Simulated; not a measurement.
**SnS2 (2H monolayer): the gap up the ladder of methods**

Wanted: a ladder of band gaps for SnS2 (2H monolayer), cheapest first.

Calculated with an electronic-structure code; density functionals, hybrids and G0W0, plane waves, PAW.

## 1. The starting structure

The cell holds 3 atoms: 1 Sn and 2 S. Cell: a = 3.614 Å, b = 3.614 Å, c = 29.700 Å, α = 90.0°, β = 90.0°, γ = 120.0°. Vacuum lies along c.

The structure was relaxed with PBE. The runs that relaxed it are not among those shown. The Coulomb interaction is cut off across the vacuum.

## 2. PBE on the 6×6×1 mesh

Levels along a band path, at the cheap level, show where the edges lie and whether the meshes to come will hold them.

This step: DFT, PBE, plane waves, PAW; PAW set soft_1.

File input.yaml:

```yaml
crystal:
  lattice:
    - [3.614401902, 0.0, 0.0]
    - [-1.807200951, 3.1301638666, 0.0]
    - [0.0, 0.0, 29.7]
  atoms:
    - { symbol: Sn, position: [0.3333333333, 0.6666666667, 0.5] }
    - { symbol: S, position: [0.6666666667, 0.3333333333, 0.5544052191] }
    - { symbol: S, position: [0.6666666667, 0.3333333333, 0.4455947809] }
  periodic: [true, true, false]
kpoints:
  mp_grid: { grid: [6, 6, 1] }
  band_path:
    path:
      - [0, 0, 0]
      - [0.5, 0, 0]
      - [0.3333333333333, 0.3333333333333, 0]
      - [0, 0, 0]
    npoints: 10
hamiltonian:
  xc: pbe
  pseudopotentials: { kind: paw, paw: { folder: soft_1 } }
scf:
  occupations: { method: fermi_dirac, width: 0.02 }
  n_extra_bands: 5
output:
  eigenvalues: true
  forces: true
  stress: true
  write_density: true
  write_potential: true
  elf: true
  volumetric_format: npy
```

The run is started by

```sh
dft run input.yaml --threads 4 --pin off --max-ram 17510MiB --backend cpu --events-out ev --progress --plain --runs-dir out
```

Numbers of over 12 decimals in the logs are rounded to 6 here.

What it wrote:

```text
scf.n_extra_bands = 5 over 13 filled bands (N_el = 26.0): the run solves 18 bands
Engine: dft, aarch64-unknown-linux-gnu
Pseudopotentials: kind: paw
Pseudopotential: Sn, paw, valence charge 14, recommended cutoff 420 eV (normal), soft_1/Sn.paw
Pseudopotential: S, paw, valence charge 6, recommended cutoff 420 eV (normal), soft_1/S.paw
Functional definition: PBE
  parameter kappa = 0.804
  parameter beta = 0.066725
  exchange = pbe_x(kappa = kappa, mu = beta*pi^2/3)
  correlation = pbe_c(beta = beta)
Crystal: 3 atoms, lattice volume = 336.016 Å³
Basis set: ecut = 420 eV, 6435 PW (Γ), exchange–correlation on 50×50×400 points (8 copies of the dense FFT grid, shifted against one another)
Bands: 18, of which v1, the nominal top of the filled ones, is band 13 counted from 1 (12 counted from 0)
Symmetry: 12 space group operations
Space group: P-6m2 (ITA 187), of the structure as read, at distance tolerance 7.0e-5 Å
k-points: 7 of 36 (time reversal used)
Non-local potential: Sn, projectors of the file, l = 0: 2, l = 1: 2, l = 2: 2, l = 3: 1
Non-local potential: S, projectors of the file, l = 0: 2, l = 1: 2, l = 2: 1
PAW form: soft (Blöchl's): semilocal exchange-correlation on the pseudo side does not see the compensation charge
PAW one-centre angular grid: Sn, 590 points (default); XC on 64 Gauss nodes
PAW one-centre angular grid: S, 110 points (default); XC on 64 Gauss nodes
Initial density: superposition of atomic densities (neutral atoms: chi_scale 0, normalization atom)
Initial wavefunctions: pseudopotential atomic-orbital guess
Functional: x = pbe(κ = 0.804, μ = 0.219515), c = pbe(β = 0.066725)
SCF iter   1: F=—  HF=-7829.341204 eV  |F-HF|=—  |Δ(HF+E_count)|=         —  Δρ=1.88e-2  dr2=2.28e0  ethr=3.10e-3  ⟨swp⟩=19.3  Hψ=1419  notcnv=0
preconditioner: auto → none  [insulator: Δε(μ)=1.311 eV  Ē_g=15.742 eV  σ=0.020 eV  W_gap=1.00  n_scr=16 (ndim 8)  ℏωp=10.3 eV  f_vac=0.756  D(μ)=0.00/eV (n_scr^D=0)  ε∞_Penn≈1.4]
SCF iter   2: F=—  HF=-7828.887835 eV  |F-HF|=—  |Δ(HF+E_count)|=   4.53e-1  Δρ=1.01e-2  dr2=8.55e-1  ethr=3.10e-3  ⟨swp⟩=5.3  Hψ=430  notcnv=0  defer=7
SCF iter   3: F=—  HF=-7828.699346 eV  |F-HF|=—  |Δ(HF+E_count)|=   1.88e-1  Δρ=4.77e-3  dr2=8.28e-2  ethr=3.10e-3  ⟨swp⟩=4.4  Hψ=282  notcnv=0  defer=6
SCF iter   4: F=—  HF=-7828.688779 eV  |F-HF|=—  |Δ(HF+E_count)|=   1.06e-2  Δρ=1.93e-3  dr2=7.88e-3  ethr=3.18e-4  ⟨swp⟩=4.1  Hψ=282  notcnv=0  defer=6
SCF iter   5: F=—  HF=-7828.689289 eV  |F-HF|=—  |Δ(HF+E_count)|=   5.10e-4  Δρ=2.54e-4  dr2=1.93e-4  ethr=3.03e-5  ⟨swp⟩=3.4  Hψ=248  notcnv=0  defer=6
SCF iter   6: F=—  HF=-7828.689327 eV  |F-HF|=—  |Δ(HF+E_count)|=   3.80e-5  Δρ=5.97e-5  dr2=1.40e-5  ethr=7.42e-7  ⟨swp⟩=3.3  Hψ=260  notcnv=0  defer=6
SCF iter   7: F=—  HF=-7828.689356 eV  |F-HF|=—  |Δ(HF+E_count)|=   2.93e-5  Δρ=1.54e-5  dr2=1.18e-6  ethr=5.37e-8  ⟨swp⟩=3.4  Hψ=289  notcnv=0  defer=6
SCF iter   8: F=—  HF=-7828.689356 eV  |F-HF|=—  |Δ(HF+E_count)|=   2.15e-7  Δρ=6.73e-6  dr2=2.26e-7  ethr=4.55e-9  ⟨swp⟩=3.1  Hψ=229  notcnv=0  defer=6
SCF iter   9: F=-7828.689356 eV  HF=-7828.689356 eV  |F-HF|=6.07e-9  |Δ(HF+E_count)|=   5.94e-8  Δρ=1.15e-6  dr2=7.77e-9  ethr=3.85e-10  ⟨swp⟩=26.4  Hψ=1450  notcnv=0
SCF 1 converged in 9 iterations: F = -7828.689356 eV  dr2 = 7.77e-9
[...]
NSCF: frozen V_eff on 31 k-points
SCF converged after 9 iterations
Free energy (F): -7828.689356 eV
Harris-Foulkes:  -7828.689356 eV  (|F-HF|=6.07e-9)
Internal energy: -7828.689356 eV  (E = F + TS)
E sigma→0 (E₀):  -7828.689356 eV
Fermi energy:    -6.034174 eV
--- Per-component energies (eV) ---
  E_band       = -461.501150
  E_kinetic    = 377.320549
  E_local      = -33893.566974  (includes V_loc(G=0)·N_el)
  E_nonlocal   = 214.194384
  E_hartree    = 16714.657498
  E_xc         = -301.353660
  E_vxc        = -242.723482  (∫ρ·V_xc dr)
  E_paw        = -5588.718758  (= ΣΔE_a)
  E_vpaw       = -346.033857  (= ΣTr[D̂ρ^β])
  E_aug_tail   = 0.000295  (compensation charges beyond the density's cutoff)
  E_ewald      = 14648.777310
  E_smearing   = -0.000000  (= −TS)
  E_closure    = -0.000000  (closes the sum)
  Σ components = -7828.689356   (vs F -7828.689356, Δ=0.00e0)
--- Forces (eV/Å), atoms counted from 1 ---
  atom   1  Sn     0.00000000    -0.00000000     0.00000000
  atom   2  S      0.00000000     0.00000000     0.00005881
  atom   3  S      0.00000000     0.00000000    -0.00005881
  max |Σ_I F_I| component: 5.09e-17 eV/Å
--- 2D stress c σ (N/m, compression-positive) ---
        0.048792      -0.000000       0.000000
        0.000000       0.048792       0.000000
        0.000000       0.000000       0.000000
  P = ½ c Tr σ = 0.0488 N/m
--- Band table (eV; the first three rows and the last of 7) ---
  k-point 0: bands = [... 9 lower, -7.1877, -7.1877, -6.4198, -6.4198, -5.3253, -1.8456 (-1.8456°), -1.3831, -1.3831, ... 1 higher]
  k-point 1: bands = [... 9 lower, -7.9866, -7.6377, -7.3004, -6.5919, -4.5088, -2.3376, -0.9194 (-0.9194°), -0.8854, ... 1 higher]
  k-point 2: bands = [... 9 lower, -9.5598, -8.3467, -6.9975, -6.8996, -5.0883, -3.1913, -1.1197, -0.6485, ... 1 higher]
  k-point 6: bands = [... 9 lower, -9.9405, -9.5537, -8.5721, -6.5713, -4.8018, -3.4637, 0.2684, 0.5325, ... 1 higher]
  ° read free of the cell's end (the report's vacuum.weakly_bound_levels)
```

Elapsed: 3.8 s, on 4 threads of Arm Neoverse V1, shared host; peak memory 0.54 GiB.

In the SCF lines HF is the Harris–Foulkes energy and dr2 the Hartree energy of the density residual, in eV; the loop may stop once dr2 is under the threshold and the program's other checks hold. Hψ counts applications of the Hamiltonian.

This step gave:

| Quantity | Value |
| --- | --- |
| filled bands | 13 |
| gap | 0.7794 eV |
| valence top at | Γ |
| conduction bottom at | M |
| least direct gap | 1.065 eV |
| cell height | 29.70 Å |
| thickness between outer atoms | 3.232 Å |
| ionisation potential (top face) | 6.420 eV |
| electron affinity (top face) | 5.640 eV |

The gap is indirect, with the least direct gap 0.29 eV higher.

## 3. PBE+SOC on the 9×9×1 mesh

Spin-orbit coupling can split or shift the edges; a non-collinear run measures by how much.

This step: DFT, PBE with spin-orbit coupling, plane waves, PAW; PAW set soft_1.

Changes to input.yaml since step 2:

```diff
@@ -11,3 +11,3 @@
 kpoints:
-  mp_grid: { grid: [6, 6, 1] }
+  mp_grid: { grid: [9, 9, 1] }
   band_path:
@@ -21,6 +21,9 @@
   xc: pbe
-  pseudopotentials: { kind: paw, paw: { folder: soft_1 } }
+  pseudopotentials: { kind: paw_fr, paw: { folder: soft_1 } }
 scf:
   occupations: { method: fermi_dirac, width: 0.02 }
-  n_extra_bands: 5
+  n_extra_bands: 10
+magnetization:
+  noncollinear: true
+  spin_orbit: true
 output:
```

What it wrote:

```text
[...]
non-collinear run that drives no moment, with spin-orbit: no starting moment large enough to seed its density (crystal.atoms[].spin), no starting occupations that ask for one, no magnetisation constraint and no magnetic field, so the semilocal B_xc is pinned to zero
Crystal: 3 atoms, lattice volume = 336.016 Å³
Basis set: ecut = 420 eV, 6435 PW (Γ), exchange–correlation on 50×50×400 points (8 copies of the dense FFT grid, shifted against one another)
Bands: 36, of which v1, the nominal top of the filled ones, is band 26 counted from 1 (25 counted from 0)
Symmetry: 12 space group operations + 12 with time reversal
[...]
k-points: 12 of 81 (time reversal used)
Projection manifold: j_resolved (fully-relativistic pseudo-atomic orbitals)
[...]
atom   1  Sn     0.00000000    -0.00000000     0.00000000
  atom   2  S      0.00000000     0.00000000    -0.00371120
  atom   3  S      0.00000000     0.00000000     0.00371120
  max |Σ_I F_I| component: 6.01e-17 eV/Å
--- 2D stress c σ (N/m, compression-positive) ---
       -0.010215       0.000000       0.000000
        0.000000      -0.010215       0.000000
        0.000000       0.000000       0.000000
  P = ½ c Tr σ = -0.0102 N/m
--- Band table (eV; the first three rows and the last of 12) ---
  k-point 0: bands = [... 22 lower, -6.4597, -6.4597, -6.3896, -6.3896, -5.3211, -5.3211, -1.9986 (-1.9986°), -1.9986 (-1.9986°), ... 6 higher]
  k-point 1: bands = [... 22 lower, -6.9868, -6.9868, -6.5046, -6.5046, -4.7311, -4.7311, -2.0352, -2.0352, ... 6 higher]
  k-point 2: bands = [... 22 lower, -7.2945, -7.2945, -6.7008, -6.7008, -4.5448, -4.5448, -2.6800, -2.6800, ... 6 higher]
  k-point 11: bands = [... 22 lower, -8.5912, -8.5577, -6.5774, -6.5720, -4.8218, -4.7792, -3.5354, -3.4047, ... 6 higher]
  ° read free of the cell's end (the report's vacuum.weakly_bound_levels)
[key lines of the parts left out:]
SCF converged after 8 iterations
Magnetization: |M| = 0.0000 μB,  M = (+0.0000, +0.0000, +0.0000) μB
Free energy (F): -7830.848093 eV
Fermi energy:    -5.995661 eV
```

Elapsed: 32 s, on 4 threads; peak memory 1.2 GiB.

Numbers from this step:

| Quantity | Value |
| --- | --- |
| filled bands | 26 |
| gap | 0.7519 eV |
| valence top at | Γ |
| conduction bottom at | M |
| least direct gap | 1.068 eV |
| cell height | 29.70 Å |
| thickness between outer atoms | 3.232 Å |
| ionisation potential (top face) | 6.390 eV |
| electron affinity (top face) | 5.638 eV |

The gap stands −0.03 eV against PBE.

## 4. HSE06 on the 6×6×1 mesh

The screened hybrid is the usual rung above semilocal functionals: a quarter of exact exchange, cut off beyond a few ångström.

This step: DFT, HSE06, plane waves, PAW; PAW set soft_1.

File input.yaml:

```yaml
crystal:
  lattice:
    - [3.614401902, 0.0, 0.0]
    - [-1.807200951, 3.1301638666, 0.0]
    - [0.0, 0.0, 29.7]
  atoms:
    - { symbol: Sn, position: [0.3333333333, 0.6666666667, 0.5] }
    - { symbol: S, position: [0.6666666667, 0.3333333333, 0.5544052191] }
    - { symbol: S, position: [0.6666666667, 0.3333333333, 0.4455947809] }
  periodic: [true, true, false]
kpoints:
  mp_grid: { grid: [6, 6, 1] }
  band_path:
    path: [[0.0, 0.0, 0.0], [0.5, 0.0, 0.0], [0.3333333333, 0.3333333333, 0.0]]
    npoints: 1
hamiltonian:
  xc: hse06
  pseudopotentials: { kind: paw, paw: { folder: soft_1 } }
scf:
  occupations: { method: fixed }
  n_extra_bands: 5
  convergence: { dr2_threshold: 1.0e-10 }
output:
  eigenvalues: true
  write_density: true
  write_potential: true
  elf: true
  volumetric_format: npy
```

What it wrote:

```text
[...]
davidson cushion auto → on  (no smearing: the cushion is to keep the highest requested band from converging to the state above it; pin scf.eigensolver.cushion to override)
Crystal: 3 atoms, lattice volume = 336.016 Å³
Basis set: ecut = 420 eV, 6435 PW (Γ)
Bands: 18, of which v1, the nominal top of the filled ones, is band 13 counted from 1 (12 counted from 0)
Symmetry: 12 space group operations
[...]
k-points: 7 of 36 (time reversal used)
[...]
k-point 0: bands = [... 9 lower, -7.8485, -7.8485, -6.9926, -6.9926, -5.1552, -1.4918, -0.9717, -0.9717, ... 1 higher]
  k-point 1: bands = [... 9 lower, -8.7654, -8.3378, -7.9880, -7.1832, -4.2844, -2.0183, -0.4634, -0.4424, ... 1 higher]
  k-point 2: bands = [... 9 lower, -10.4491, -9.1169, -7.7177, -7.5246, -4.8932, -2.9507, -0.7158, -0.1219, ... 1 higher]
  k-point 6: bands = [... 9 lower, -10.8625, -10.4923, -9.3570, -7.2604, -4.5558, -3.2014, 0.8577, 1.1076, ... 1 higher]
  the weakly bound empty levels are not read free of the cell's end (exact_exchange)
[key lines of the parts left out:]
Free energy (F): -7833.758216 eV
Fermi energy:    -6.992646 eV
```

Run time: 50 s. Hardware: 4 threads; peak memory 4.1 GiB.

This step gave:

```
gap                             : 1.508 eV
valence top at                  : Γ
conduction bottom at            : M
least direct gap                : 1.837 eV
ionisation potential (top face) : 6.993 eV
electron affinity (top face)    : 5.485 eV
```

The gap stands +0.73 eV against PBE.

## 5. PBE0 on the 6×6×1 mesh

PBE0 keeps its quarter of exact exchange at all distances, which suits crystals with ε∞ near 4 best.

This step: DFT, PBE0, plane waves, PAW; PAW set soft_1.

Changes to input.yaml since step 4:

```diff
@@ -16,3 +16,3 @@
 hamiltonian:
-  xc: hse06
+  xc: pbe0
   pseudopotentials: { kind: paw, paw: { folder: soft_1 } }
@@ -21,8 +21,3 @@
   n_extra_bands: 5
-  convergence: { dr2_threshold: 1.0e-10 }
 output:
   eigenvalues: true
-  write_density: true
-  write_potential: true
-  elf: true
-  volumetric_format: npy
```

What it wrote:

```text
[...]
Crystal: 3 atoms, lattice volume = 336.016 Å³
Basis set: ecut = 420 eV, 6435 PW (Γ)
Bands: 18, of which v1, the nominal top of the filled ones, is band 13 counted from 1 (12 counted from 0)
Symmetry: 12 space group operations
[...]
k-points: 7 of 36 (time reversal used)
[...]
k-point 0: bands = [... 9 lower, -8.2037, -8.2037, -7.3610, -7.3610, -4.8409, -1.1555, -0.6070, -0.6070, ... 1 higher]
  k-point 1: bands = [... 9 lower, -9.1550, -8.7003, -8.3757, -7.5532, -3.9453, -1.6623, -0.1203, -0.0691, ... 1 higher]
  k-point 2: bands = [... 9 lower, -10.8532, -9.4907, -8.1041, -7.8960, -4.5513, -2.5962, -0.3560, 0.2581, ... 1 higher]
  k-point 6: bands = [... 9 lower, -11.2676, -10.8885, -9.7556, -7.6415, -4.1940, -2.8450, 1.2440, 1.4851, ... 1 higher]
  the weakly bound empty levels are not read free of the cell's end (exact_exchange)
[key lines of the parts left out:]
Free energy (F): -7833.392323 eV
Fermi energy:    -7.360956 eV
```

It took 48 s on 4 threads; peak memory 4.1 GiB.

Numbers from this step:

```yaml
gap: 2.214 eV
valence_top_at: Γ
conduction_bottom_at: M
least_direct_gap: 2.520 eV
ionisation_potential_top_face: 7.361 eV
electron_affinity_top_face: 5.147 eV
```

The gap stands +1.43 eV against PBE.

[end of part 1 of 2]

[Paths, hosts, dates, memory and timing lines, banners, echoed tables and standing remarks are left out of the program output.]

[Logs are printed without paths, hosts, clocks, repeated set-up lines and the standing remarks that a program may print on its own settings, such as how far it seeks lower states.]

[Runs of the session that timed out or met a known fault of the program may be left out.]

[Cells called generated may have been cut or substituted from an entry of the Crystallography Open Database or the Materials Project.]

[Hosts, paths, dates, database ids (printed as entryN), source tags and the programs' standing remarks are cut or masked in the printed files.]
